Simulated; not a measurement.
# Does disorder add resistance in series? Rh(111) layers with 25 % Zn

Two lengths of the disordered region are known. What area resistance does the third give?

Set-up. Plane waves with PAW datasets at their recommended cutoffs (420 eV for most), Fermi-Dirac smearing; ballistic transmission by layer matching. The area resistance is RA = A (h/2e²)(1/T − 1/N), with T the zone-mean transmission per spin and N the lead's channels, both averaged over a few energies near the Fermi level; for magnets each spin is taken apart, with h/e², and the two conduct in parallel. Lateral cell 2x2, PBE, a fresh random draw for each length.

The runs, with one result withheld:

| length (Å) | channels N | RA (fΩ m²) |
| --- | --- | --- |
| 8.78 | 6.960 | 0.793 |
| 17.6 | 7.000 | 1.32 |
| 26.3 | 7.000 | ? |

**Estimate by hand.**

Ohm's law makes RA linear in the length: the slope is (1.32 − 0.793)/(17.6 − 8.78) = 0.0597 fΩ m² per Å, or 60 µΩ cm. Then 1.32 + 0.0597 × 8.78. Predicted: 1.84 fΩ m².

**The withheld run.**

1.82 fΩ m², so the prediction is 1.3 % too high. The three lengths together give 58 µΩ cm. The two increments are 0.52 and 0.50 fΩ m², roughly as Ohm's law has it, though with one draw for each length that is a weak test.

**Limits.** The scatterers repeat sideways with the small cell. The slope is a raw one; a model of isotropic scattering puts it 1.00 times the bulk value over these lengths. Atoms sit unrelaxed on the host's lattice, and the pair may not mix at random in practice.

Wall times in the study that this comes from, which may hold more runs than are used here (SCF and transmission, PBE, k-mesh 5×5×1, cutoff 420 eV), all on 4 threads of Arm Neoverse V2, shared host:

| formula | atoms | wall time |
| --- | --- | --- |
| ZnRh9 | 40 | 4 min |
| ZnRh6 | 56 | 12 min |
| ZnRh5 | 72 | 19 min |
